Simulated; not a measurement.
### KSrCl3 (model cell, started as cubic perovskite with Sr in the octahedra): phonons and vibrational spectra

It takes space group Pm-3m (No. 221, cubic). Conventional cell: a = 5.585 Å, b = 5.585 Å, c = 5.585 Å, α = 90.00°, β = 90.00°, γ = 90.00°. Nearest to K lie 12 Cl at 3.95 Å. Nearest to Sr lie 6 Cl at 2.79 Å. Cl has 2 Sr at 2.79 Å and 4 K at 3.95 Å nearest. Farther neighbours and most contacts between anions are not listed.

```xyz
5
Lattice="5.5845 0.0000 0.0000 0.0000 5.5845 0.0000 0.0000 0.0000 5.5845" Properties=species:S:1:pos:R:3 pbc="T T T"
K     0.0000    0.0000    0.0000
Sr    2.7923    2.7923    2.7923
Cl    2.7923    2.7923    0.0000
Cl    2.7923    0.0000    2.7923
Cl    0.0000    2.7923    2.7923
```

| Item | Value |
| --- | --- |
| method | DFT PBEsol, scalar-relativistic, plane waves, PAW; PAW set soft_1 |
| program | unnamed code |
| settings of one run | cutoff 420 eV, 4×4×4 k-mesh, 2×2×2 q-mesh, fixed occupations, PAW set soft 1 |
| cost | 5 runs, 1.9 min in all on 4 threads of Arm Neoverse V1, shared host (the runs of this entry) |
| notes | The structure was built from a prototype and need not be the compound’s stable phase. The program’s warnings: vibrations at or below zero. The PAW files were made for PBE and serve the other functionals too. The starting cell was built on a prototype and not taken from a measurement, so the phase need not exist. With the macroscopic field of the longitudinal modes the top of the zone-centre spectrum lies at 288 cm⁻¹, against 250 cm⁻¹ without it. These are harmonic frequencies at zero temperature: anharmonic shifts, linewidths and thermal expansion are left out. |
| space group after relaxation (within 0.01 Å) | Pm-3m |
| volume per atom | 34.8 Å³ |
| gap on the k-mesh | 4.46 eV |
| highest optical mode at the zone centre (no LO-TO term) | 250 cm⁻¹ |
| top of the zone-centre spectrum with the field | 288 cm⁻¹ |
| lowest optical zone-centre mode | -65.8 cm⁻¹ |
| mean high-frequency dielectric constant | 2.46 |
| largest Born charge (third of the trace) | 2.38 e |
| lowest mode on the q mesh (acoustic modes at Γ apart) | -66.7 cm⁻¹ |
| highest frequency on the path or at a solved wavevector | 288 cm⁻¹ |
| imaginary modes on the 2×2×2 q mesh | yes |

Modes are clearly imaginary (beyond 10i cm⁻¹) at 4 of the 4 irreducible wavevectors, most at q = (-0.5, -0.5, -0.5) (66.7i cm⁻¹), so this structure is not a minimum of the energy. Without the field, the optical modes at Γ span -66 to 250 cm⁻¹ (negative means imaginary).

[Logs are printed without paths, hosts, clocks, repeated set-up lines and the standing remarks that a program may print on its own settings, such as how far it seeks lower states.]

[Hosts, paths, dates, database ids (printed as entryN), source tags and the programs' standing remarks are cut or masked in the printed files.]
